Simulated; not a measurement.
**Collinear magnetic orders of 1 ML Ni on Au(111), fcc site, 3 substrate layers**

Wanted: the moments of 1 ML Ni on Au(111), fcc site, 3 substrate layers and the energy of each order that was tried.

Method: LDA; plane-wave spin-polarised DFT, collinear, PAW, self-consistent single point; PAW set soft_1.

**1. Starting point**

The cell holds 4 atoms: 3 Au and 1 Ni. Its edges and angles: a = 2.878 Å, b = 2.878 Å, c = 20.801 Å, α = 90.0°, β = 90.0°, γ = 120.0°. pseudomorphic film on a typed substrate lattice, hard-sphere layer spacings, unrelaxed, 14 A of vacuum. Vacuum lies along c.

Coordinates:

```cif
data_structure
_symmetry_space_group_name_H-M 'P 1'
_symmetry_Int_Tables_number 1
_cell_length_a 2.8779
_cell_length_b 2.8779
_cell_length_c 20.8011
_cell_angle_alpha 90.000
_cell_angle_beta 90.000
_cell_angle_gamma 120.000
_cell_volume 149.20
loop_
_atom_site_label
_atom_site_type_symbol
_atom_site_fract_x
_atom_site_fract_y
_atom_site_fract_z
_atom_site_occupancy
Au1 Au 0.00000 0.00000 0.33652 1
Au2 Au 0.66667 0.33333 0.44949 1
Au3 Au 0.33333 0.66667 0.56245 1
Ni4 Ni 0.00000 0.00000 0.66348 1
```

**2. Start 1: ferro +**

The first start has every moment pointing the same way.

Contents of input.yaml:

```yaml
crystal:
  lattice:
    - [2.877925, 0.0, 0.0]
    - [-1.438962, 2.492356, 0.0]
    - [0.0, 0.0, 20.801065]
  atoms:
    - { symbol: Au, position: [0.0, 0.0, 0.336521] }
    - { symbol: Au, position: [0.666667, 0.333333, 0.449487] }
    - { symbol: Au, position: [0.333333, 0.666667, 0.562453] }
    - { symbol: Ni, position: [0.0, 0.0, 0.663479], spin: 1.0 }
magnetization:
  spin_polarized: true
kpoints:
  mp_grid: { grid: [16, 16, 1] }
hamiltonian:
  xc: lda
  pseudopotentials: { kind: paw, paw: { folder: soft_1 }, xc_functional: pbe }
scf:
  occupations: { method: fermi_dirac, width: 0.15 }
  lower_state_search: "off"
checkpoint:
  write: ground.run
  compress: false
  write_wavefunctions: false
  write_every: 100000
output:
  write_density: true
  write_potential: true
  elf: true
  volumetric_format: npy
```

Started as:

```console
dft run input.yaml --threads 4 --pin off --max-ram 8192MiB --backend cpu --events-out ev --progress --plain --runs-dir out
```

Numbers of over 12 decimals in the logs are rounded to 6 here.

Output:

```text
Warning: the atoms were moved onto the symmetric positions of the space group found under crystal.symmetry.tolerance 1.0e-5 (fractional; no operation is sought that the atoms, as they stand in a round, miss by more than twice it, and no atom is moved by as much as it), and the run uses the moved positions. Before a round's move an operation carried an atom to 2.88e-6 Å from where it should land, the largest such dist [...]
band count auto-derived: 47 (N_el = 75.0; filled up to band 38; 46 by the electrons, moments and atoms)
Engine: dft, aarch64-unknown-linux-gnu
Pseudopotentials: kind: paw
Pseudopotential: Au, paw, valence charge 19, recommended cutoff 420 eV (normal), soft_1/Au.paw
Pseudopotential: Ni, paw, valence charge 18, recommended cutoff 420 eV (normal), soft_1/Ni.paw
Functional definition: SPW92
  exchange = slater_x
  correlation = pw_c
Crystal: 4 atoms, lattice volume = 149.202 Å³
Basis set: ecut = 420 eV, 2913 PW (Γ)
Bands: 47, of which v1, the nominal top of the filled ones, is band 38 counted from 1 (37 counted from 0)
Symmetry: 6 space group operations
Space group: P3m1 (ITA 156), of the structure as read, at distance tolerance 5.3e-5 Å
Magnetic group: BNS 156.49 (UNI 1279), of the structure as read, at distance tolerance 5.3e-5 Å
k-points: 30 of 256 (time reversal used)
Non-local potential: Au, projectors of the file, l = 0: 3, l = 1: 2, l = 2: 2, l = 3: 1
Non-local potential: Ni, projectors of the file, l = 0: 3, l = 1: 2, l = 2: 3, l = 3: 1
PAW form: soft (Blöchl's): semilocal exchange-correlation on the pseudo side does not see the compensation charge
PAW frozen core: Au, regenerated for the run's functional, and the local potential with it (the file was generated under x = pbe(κ = 0.804, μ = 0.219515), c = pbe(β = 0.066725))
PAW frozen core: Ni, regenerated for the run's functional, and the local potential with it (the file was generated under x = pbe(κ = 0.804, μ = 0.219515), c = pbe(β = 0.066725))
PAW one-centre angular grid: Au, 590 points (default); XC on 64 Gauss nodes
PAW one-centre angular grid: Ni, 590 points (default); XC on 64 Gauss nodes
Initial density: superposition of atomic densities (neutral atoms: chi_scale 0, normalization atom)
Starting moments: Σ|m| = 1 μB on 1 of 4 sites
Initial wavefunctions: pseudopotential atomic-orbital guess
Functional: x = slater, c = lda
SCF iter   1: F=—  HF=-44375.980289 eV  |F-HF|=—  |Δ(HF+E_count)|=         —  Δρ=1.06e-1 (↑4.55e-2 ↓1.06e-1)  dr2=8.47e1  dr2_m=1.70e0  M=0.050 μB ∫|m|=0.094 μB  β_m=0.30  ethr=3.10e-3  ⟨swp⟩=7.9  Hψ=12275  notcnv=0  defer=51
preconditioner: auto → LDOS  [metal: Δε(μ)=0.007 eV  Ē_g=9.067 eV  σ=0.150 eV  W_gap=0.01  n_scr=16 (ndim 8)  ℏωp=19.9 eV  f_vac=0.516  D(μ)=2.42/eV (n_scr^D=10)]
spin=Collinear: LDOS preconditioning applied to the charge; magnetization (m = ρ↑ − ρ↓) channel mixes plain (no charge-response kernel on spin).
SCF iter   2: F=—  HF=-44372.724730 eV  |F-HF|=—  |Δ(HF+E_count)|=    3.26e0  Δρ=9.39e-2 (↑6.55e-2 ↓9.39e-2)  dr2=2.81e1  dr2_m=3.01e-1  M=1.028 μB ∫|m|=1.092 μB  β_m=1.00  ethr=3.10e-3  ⟨swp⟩=3.2  Hψ=6591  notcnv=0  defer=108
SCF iter   3: F=—  HF=-44370.924831 eV  |F-HF|=—  |Δ(HF+E_count)|=    1.80e0  Δρ=6.56e-2 (↑1.11e-2 ↓6.56e-2)  dr2=1.71e1  dr2_m=1.44e0  M=0.159 μB ∫|m|=0.279 μB  β_m=0.30  ethr=3.10e-3  ⟨swp⟩=2.9  Hψ=6339  notcnv=0  defer=80
SCF iter   4: F=—  HF=-44370.527829 eV  |F-HF|=—  |Δ(HF+E_count)|=   3.97e-1  Δρ=3.02e-2 (↑1.94e-2 ↓3.02e-2)  dr2=6.14e0  dr2_m=4.23e-2  M=0.888 μB ∫|m|=0.954 μB  β_m=1.00  ethr=3.10e-3  ⟨swp⟩=2.0  Hψ=3966  notcnv=0  defer=128
SCF iter   5: F=—  HF=-44370.364114 eV  |F-HF|=—  |Δ(HF+E_count)|=   1.64e-1  Δρ=1.05e-2 (↑1.05e-2 ↓6.17e-3)  dr2=8.41e-2  dr2_m=8.59e-2  M=0.673 μB ∫|m|=0.754 μB  β_m=0.30  ethr=3.10e-3  ⟨swp⟩=2.0  Hψ=3589  notcnv=0  defer=108
SCF iter   6: F=—  HF=-44370.377858 eV  |F-HF|=—  |Δ(HF+E_count)|=   1.37e-2  Δρ=8.27e-3 (↑5.72e-3 ↓8.27e-3)  dr2=1.04e-2  dr2_m=6.61e-2  M=0.632 μB ∫|m|=0.717 μB  β_m=0.30  ethr=1.12e-4  ⟨swp⟩=2.0  Hψ=3490  notcnv=0  defer=111
SCF iter   7: F=—  HF=-44370.389699 eV  |F-HF|=—  |Δ(HF+E_count)|=   1.18e-2  Δρ=6.14e-3 (↑6.14e-3 ↓6.68e-4)  dr2=9.67e-2  dr2_m=1.36e-2  M=0.676 μB ∫|m|=0.759 μB  β_m=1.00  ethr=1.39e-5  ⟨swp⟩=2.1  Hψ=4792  notcnv=0  defer=111
SCF iter   8: F=—  HF=-44370.396795 eV  |F-HF|=—  |Δ(HF+E_count)|=   7.10e-3  Δρ=3.09e-3 (↑1.38e-3 ↓3.09e-3)  dr2=7.38e-3  dr2_m=6.75e-3  M=0.614 μB ∫|m|=0.704 μB  β_m=0.30  ethr=1.39e-5  ⟨swp⟩=2.0  Hψ=3953  notcnv=0  defer=111
SCF iter   9: F=—  HF=-44370.397398 eV  |F-HF|=—  |Δ(HF+E_count)|=   6.03e-4  Δρ=2.85e-3 (↑9.42e-4 ↓2.85e-3)  dr2=1.01e-2  dr2_m=4.86e-3  M=0.606 μB ∫|m|=0.695 μB  β_m=0.30  ethr=9.84e-6  ⟨swp⟩=1.1  Hψ=3254  notcnv=0  defer=108
Mixer restart at iter 9: flushing history
spin-set hold released at iteration 9 (site moments contracting): the magnetisation degrees of freedom join the quasi-Newton model from the next iteration; the mixer history was flushed
[...]
SCF iter  12: F=—  HF=-44370.397676 eV  |F-HF|=—  |Δ(HF+E_count)|=   5.51e-4  Δρ=2.54e-4 (↑2.54e-4 ↓1.02e-4)  dr2=2.77e-4  dr2_m=1.70e-5  M=0.585 μB ∫|m|=0.670 μB  β_m=0.60  ethr=8.89e-6  ⟨swp⟩=2.0  Hψ=3023  notcnv=0  defer=109
SCF iter  13: F=—  HF=-44370.397804 eV  |F-HF|=—  |Δ(HF+E_count)|=   1.29e-4  Δρ=9.31e-5 (↑9.31e-5 ↓3.99e-5)  dr2=1.84e-5  dr2_m=1.90e-6  M=0.588 μB ∫|m|=0.672 μB  β_m=0.58  ethr=3.69e-7  ⟨swp⟩=2.0  Hψ=3403  notcnv=0  defer=109
SCF iter  14: F=—  HF=-44370.397814 eV  |F-HF|=—  |Δ(HF+E_count)|=   1.00e-5  Δρ=1.32e-5 (↑1.15e-5 ↓1.32e-5)  dr2=2.33e-7  dr2_m=1.50e-7  M=0.590 μB ∫|m|=0.673 μB  β_m=0.65  ethr=2.45e-8  ⟨swp⟩=2.0  Hψ=3963  notcnv=0  defer=109
SCF iter  15: F=—  HF=-44370.397816 eV  |F-HF|=—  |Δ(HF+E_count)|=   1.76e-6  Δρ=6.24e-6 (↑6.24e-6 ↓4.57e-6)  dr2=2.25e-7  dr2_m=3.57e-9  M=0.590 μB ∫|m|=0.674 μB  β_m=0.60  ethr=1.33e-10  ⟨swp⟩=13.6  Hψ=12116  notcnv=0
SCF iter  16: F=—  HF=-44370.397816 eV  |F-HF|=—  |Δ(HF+E_count)|=   2.42e-7  Δρ=4.90e-6 (↑2.80e-6 ↓4.90e-6)  dr2=1.14e-7  dr2_m=2.55e-9  M=0.590 μB ∫|m|=0.674 μB  β_m=0.59  ethr=3.00e-10  ⟨swp⟩=2.0  Hψ=3884  notcnv=0
iter 17 did not close the SCF: its close was put off for the exchange–correlation potential of the local minority spin (scf_convergence_deferred on its scf_iter line)
SCF iter  17: F=-44370.397816 eV  HF=-44370.397816 eV  |F-HF|=2.81e-9  |Δ(HF+E_count)|=   1.55e-8  Δρ=1.73e-6 (↑1.73e-6 ↓1.42e-6)  dr2=1.29e-8  dr2_m=9.08e-10  M=0.591 μB ∫|m|=0.674 μB  β_m=0.74  ethr=1.33e-10  ⟨swp⟩=3.8  Hψ=6214  notcnv=0
iter 18 met the thresholds in force, and the SCF goes on: an eigenvalue changes by 7.78 meV, over its tolerance of 1.00 meV (output.eigenvalues, Limitations)
SCF iter  18: F=-44370.397816 eV  HF=-44370.397816 eV  |F-HF|=1.16e-10  |Δ(HF+E_count)|=   1.28e-8  Δρ=1.27e-6 (↑2.61e-7 ↓1.27e-6)  dr2=2.37e-9  dr2_m=5.12e-10  M=0.591 μB ∫|m|=0.674 μB  β_m=0.75  ethr=1.72e-11  ⟨swp⟩=2.3  Hψ=6853  notcnv=0
SCF iter  19: F=-44370.397816 eV  HF=-44370.397816 eV  |F-HF|=4.37e-11  |Δ(HF+E_count)|=   1.98e-9  Δρ=2.26e-7 (↑1.20e-7 ↓2.26e-7)  dr2=1.24e-10  dr2_m=1.02e-11  M=0.591 μB ∫|m|=0.674 μB  ethr=3.17e-12  ⟨swp⟩=2.5  Hψ=7453  notcnv=0
SCF 1 converged in 19 iterations: F = -44370.397816 eV  dr2 = 1.24e-10
  greatest PAW one-centre occupation: 1.002 electrons in one spin orbital (limit 2), on the Ni atom at site 3 (counted from 0), in its partial waves of l = 1
WARN: The output density's exchange-correlation potential varies sharply where the density is thin. Do not read a vacuum level from v_tot or v_xc, or from such a field of the output density. On a cell that repeats whose density bears no net charge and no dipole along the vacuum's axis use v_es (v_loc + v_h of the components); under efield.dipole_correction with no amplitude use v_es + v_field, which holds any externa [...]
SCF converged after 19 iterations
an eigenvalue changed by more than its tolerance at an iteration that met the thresholds in force, so the SCF went on 1 time: the last check found none over its tolerance
Magnetization: 0.5906 μB (37.7953 up, 37.2047 down)
Absolute magnetization: 0.6751 μB (∫|ρ↑−ρ↓|, with the PAW one-centre terms)
Spin contamination: 0.0289 ħ² per cell (⟨S²⟩ above its minimum at these occupations)
Per-site moments (μB) at R_I (Å): [(0.00171496, 1.187143), (-0.00126429, 1.187143), (0.00385771, 1.105077), (0.616311, 1.105077)]
Free energy (F): -44370.397816 eV
Harris-Foulkes:  -44370.397816 eV  (|F-HF|=4.37e-11)
Internal energy: -44370.131936 eV  (E = F + TS)
E sigma→0 (E₀):  -44370.264876 eV
Entropy (-TS):   -0.265881 eV (-66.470 meV/atom)
Fermi energy:    5.053579 eV
--- Per-component energies (eV) ---
  E_band       = -2000.431388
  E_kinetic    = 2069.475220
  E_local      = -89517.533715  (includes V_loc(G=0)·N_el)
  E_nonlocal   = 207.886786
  E_hartree    = 43987.628474
  E_xc         = -749.842843
  E_vxc        = -923.140888  (∫ρ·V_xc dr)
  E_paw        = -29938.104548  (= ΣΔE_a)
  E_vpaw       = -1812.382538  (= ΣTr[D̂ρ^β])
  E_aug_tail   = 0.005421  (compensation charges beyond the density's cutoff)
  E_ewald      = 29568.350910
  E_core_change = 2.002359  (= ΣΔE_core)
  E_smearing   = -0.265881  (= −TS)
  E_closure    = -0.000000  (closes the sum)
  Σ components = -44370.397816   (vs F -44370.397816, Δ=0.00e0)
--- Band table (eV; the first three rows and the last of 60) ---
  k-point 0 ↑: bands = [... 34 lower, 3.3090, 3.7849, 3.7849, 4.2654, 4.3703, 4.3703, 5.5823, 9.9317, ... 5 higher]
  k-point 1 ↑: bands = [... 34 lower, 3.3666, 3.7736, 3.8094, 4.2349, 4.3704, 4.5413, 5.8921, 9.9989, ... 5 higher]
  k-point 2 ↑: bands = [... 34 lower, 3.4526, 3.7773, 3.8809, 4.0933, 4.3702, 5.0256, 6.6174, 10.1983, ... 5 higher]
  k-point 29 ↓: bands = [... 34 lower, 4.4816, 4.8654, 7.2708, 8.0689, 8.3778, 9.0002, 9.6713, 10.1764, ... 5 higher]
```

Elapsed: 30 s, on 4 threads of Arm Neoverse V1, shared host; peak memory 0.71 GiB.

Site moment by atom:

```
atom  site moment (μB)
 Au1             0.002
 Au2            -0.001
 Au3             0.004
 Ni4             0.616
```

The run ends ferromagnetic, with moments up to 0.616 μB.

Spin density in the ca plane at fractional y = 0.000, with atoms of Au and Ni within 0.2 Å of it.

Ten even steps from '0' (0.0 e/Å³) to '9' (2.0 e/Å³), each cell a mean:
```
00000000000000000000000015200000000000000000
00000000000000000000000000000000000000000000
00000000000000000000000000000000000000000000
00000000000000000000000000000000000000000000
00000000000000000000000000000000000000000000
00000000000000000000000000000000000000000000
00000000000000000000000002100000000000000000
00000000000000000000000029400000000000000000
```
Columns run along c (16.0 Å, from fractional 0.23 to 1.00 of the cell), rows up along a (2.9 Å). Atoms in or near the plane, at fractional coordinates: Au at (0.34, 0.00), Ni at (0.66, 0.00).

Valence density in the ca plane at fractional y = 0.000, with atoms of Au and Ni within 0.2 Å of it. It is the smooth field of the valence electrons, not physical close to the nuclei.

Ten steps, logarithmic in the rise over the least value, from '0' (0 e/Å³) to '9' (50 e/Å³), each cell a mean:
```
00002566521000000000000268730000000000000000
00001344310011100011110134310000000000000000
00000122100122110112210011100000000000000000
00000011000123211123211000000000000000000000
00000111100122210112211000000000000000000000
00001233210111110011110112210000000000000000
00002465420001000001100147520000000000000000
00003577521000000000001379840000000000000000
```
Columns run along c (16.0 Å, from fractional 0.23 to 1.00 of the cell), rows up along a (2.9 Å). Atoms in or near the plane, at fractional coordinates: Au at (0.34, 0.00), Ni at (0.66, 0.00).

ELF in the ca plane at fractional y = 0.000, with atoms of Au and Ni within 0.2 Å of it. It is the smooth field of the valence electrons, not physical close to the nuclei.

Values, 5 rows by 16 columns, each cell a mean:
```
0.11 0.35 0.58 0.34 0.20 0.17 0.16 0.22 0.24 0.52 0.12 0.04 0.01 0.00 0.00 0.00
0.07 0.24 0.35 0.23 0.31 0.27 0.25 0.33 0.20 0.17 0.15 0.05 0.01 0.00 0.00 0.00
0.05 0.18 0.23 0.19 0.37 0.31 0.29 0.38 0.23 0.21 0.18 0.05 0.01 0.00 0.00 0.00
0.09 0.28 0.43 0.27 0.26 0.24 0.22 0.28 0.19 0.20 0.13 0.05 0.01 0.00 0.00 0.00
0.12 0.38 0.66 0.36 0.19 0.15 0.14 0.21 0.27 0.69 0.12 0.04 0.01 0.00 0.00 0.00
```
Columns run along c (16.0 Å, from fractional 0.23 to 1.00 of the cell), rows up along a (2.9 Å). Atoms in or near the plane, at fractional coordinates: Au at (0.34, 0.00), Ni at (0.66, 0.00).

**3. Start 2: antiferro q=(0,1/2,0) +−**

Wavevectors q are in fractions of the reciprocal vectors of the first cell as typed.

Opposed moments come next; the k mesh has the same density, so that energies compare.

The cell is doubled to 8 atoms to hold this order.

input.yaml, the sections that differ from step 2:

```yaml
crystal:
  lattice:
    - [2.877925, 0.0, 0.0]
    - [-2.877924, 4.984712, 0.0]
    - [0.0, 0.0, 20.801065]
  atoms:
    - { symbol: Au, position: [0.0, 0.0, 0.336521] }
    - { symbol: Au, position: [0.0, 0.5, 0.336521] }
    - { symbol: Au, position: [0.666667, 0.1666665, 0.449487] }
    - { symbol: Au, position: [0.666667, 0.6666665, 0.449487] }
    - { symbol: Au, position: [0.333333, 0.3333335, 0.562453] }
    - { symbol: Au, position: [0.333333, 0.8333335, 0.562453] }
    - { symbol: Ni, position: [0.0, 0.0, 0.663479], spin: 1.0 }
    - { symbol: Ni, position: [0.0, 0.5, 0.663479], spin: -1.0 }
kpoints:
  mp_grid: { grid: [16, 8, 1] }
# magnetization, hamiltonian, scf, checkpoint: as in step 2
# output: removed
```

Output:

```text
[...]
Crystal: 8 atoms, lattice volume = 298.404 Å³
Basis set: ecut = 420 eV, 5845 PW (Γ)
Bands: 94, of which v1, the nominal top of the filled ones, is band 75 counted from 1 (74 counted from 0)
Symmetry: 2 space group operations
[...]
k-points: 41 of 128 (time reversal used)
[...]
Starting moments: Σ|m| = 2 μB on 2 of 8 sites
Starting magnetic order: antiferromagnet; a translation exchanges its spin sublattices: spin-degenerate at every k-point
[...]
SCF iter   1: F=—  HF=-88751.968379 eV  |F-HF|=—  |Δ(HF+E_count)|=         —  Δρ=8.11e-2 (↑8.11e-2 ↓8.11e-2)  dr2=1.69e2  dr2_m=3.35e0  M=0.000 μB ∫|m|=0.191 μB  β_m=0.30  ethr=3.10e-3  ⟨swp⟩=7.1  Hψ=16236  notcnv=0  defer=147
[...]
SCF iter  32: F=-88740.770910 eV  HF=-88740.770910 eV  |F-HF|=7.28e-10  |Δ(HF+E_count)|=   1.02e-8  Δρ=1.50e-7 (↑1.50e-7 ↓1.49e-7)  dr2=5.32e-10  dr2_m=4.03e-11  M=0.000 μB ∫|m|=0.078 μB  ethr=9.07e-12  ⟨swp⟩=1.0  Hψ=12640  notcnv=0
SCF 1 converged in 32 iterations: F = -88740.770910 eV  dr2 = 5.32e-10
[...]
SCF converged after 32 iterations
Magnetization: 0.0000 μB (75.0000 up, 75.0000 down)
Absolute magnetization: 0.0784 μB (∫|ρ↑−ρ↓|, with the PAW one-centre terms)
[...]
Per-site moments (μB) at R_I (Å): [(4.991679077788744e-5, 1.187143), (-4.9916790777887604e-5, 1.187143), (-4.1412096250901715e-5, 1.187143), (4.14120962509031e-5, 1.187143), (-0.000635231, 1.105077), (0.000635231, 1.105077), (0.035927, 1.105077), (-0.035927, 1.105077)]
Free energy (F): -88740.770910 eV
[...]
Internal energy: -88740.195963 eV  (E = F + TS)
E sigma→0 (E₀):  -88740.483437 eV
Entropy (-TS):   -0.574946 eV (-71.868 meV/atom)
Fermi energy:    5.030402 eV
[...]
```

The job ended after 87 s (4 threads; peak memory 1.6 GiB).

Site moment by atom:

```csv
atom,site moment (μB)
Au1,0.0000
Au2,0.0000
Au3,0.0000
Au4,0.0000
Au5,-0.0006
Au6,0.0006
Ni7,0.0359
Ni8,-0.0359
```

The run ends non-magnetic by the rule used here (no moment over 0.15 μB; the largest is 0.036), 3.09 meV an atom above the first run in free energy.

**4. The states side by side**

Lowest of the starts tried; no proof of the ground state; «order kept» is no where a typed moment turned over or fell under 0.15 μB. Ranking, by row:

| typed order | final state | order kept | energy over the lowest (meV an atom) | energy (meV a magnetic atom) | largest moment (μB) | net moment (μB a cell) | atoms |
| --- | --- | --- | --- | --- | --- | --- | --- |
| ferro + | ferromagnetic | yes | 0 | 0 | 0.616 | 0.591 | 4 |
| antiferro q=(0,1/2,0) +- | non-magnetic | no | 3.09 | 12.36 | 0.036 | 0 | 8 |

**5. Results**

* lowest state found: ferromagnetic (typed ferro +)
* largest site moment in that state: 0.616 μB
* net moment a cell in that state: 0.59 μB
* next state: non-magnetic, 12.4 meV a magnetic atom higher

What this shows: Of the runs that finished, the ferromagnetic state from the start «ferro +» lies lowest, with moments up to 0.616 μB, 12 meV a magnetic atom below the next, a non-magnetic state. That difference is the free energy gained by forming the moments at this smearing; at zero width it is larger. 1 of 2 starts lost or turned typed moments, so their energies belong to the state reached, not the one typed. These are free energies at a smearing of 0.15 eV.

What this leaves open: Only free energies at a smearing of 0.15 eV are compared; with states at the Fermi level the differences shift at zero width. Only the starts of this study were tried, which is no proof of the ground state: further patterns and wavevectors are not in the ranking. The program's own search for lower states was off in the run that this rests on.

[Logs and program files are shortened in this print: banners, set-up blocks, solver, clock and traceback lines can be left out without a mark of their own.]

[Logs are printed without paths, hosts, clocks, repeated set-up lines and the standing remarks that a program may print on its own settings, such as how far it seeks lower states.]

[Hosts, paths, dates, database ids (printed as entryN), source tags and the programs' standing remarks are cut or masked in the printed files.]

[Where a cell is said to come from a database of computed structures, the database is the Materials Project.]
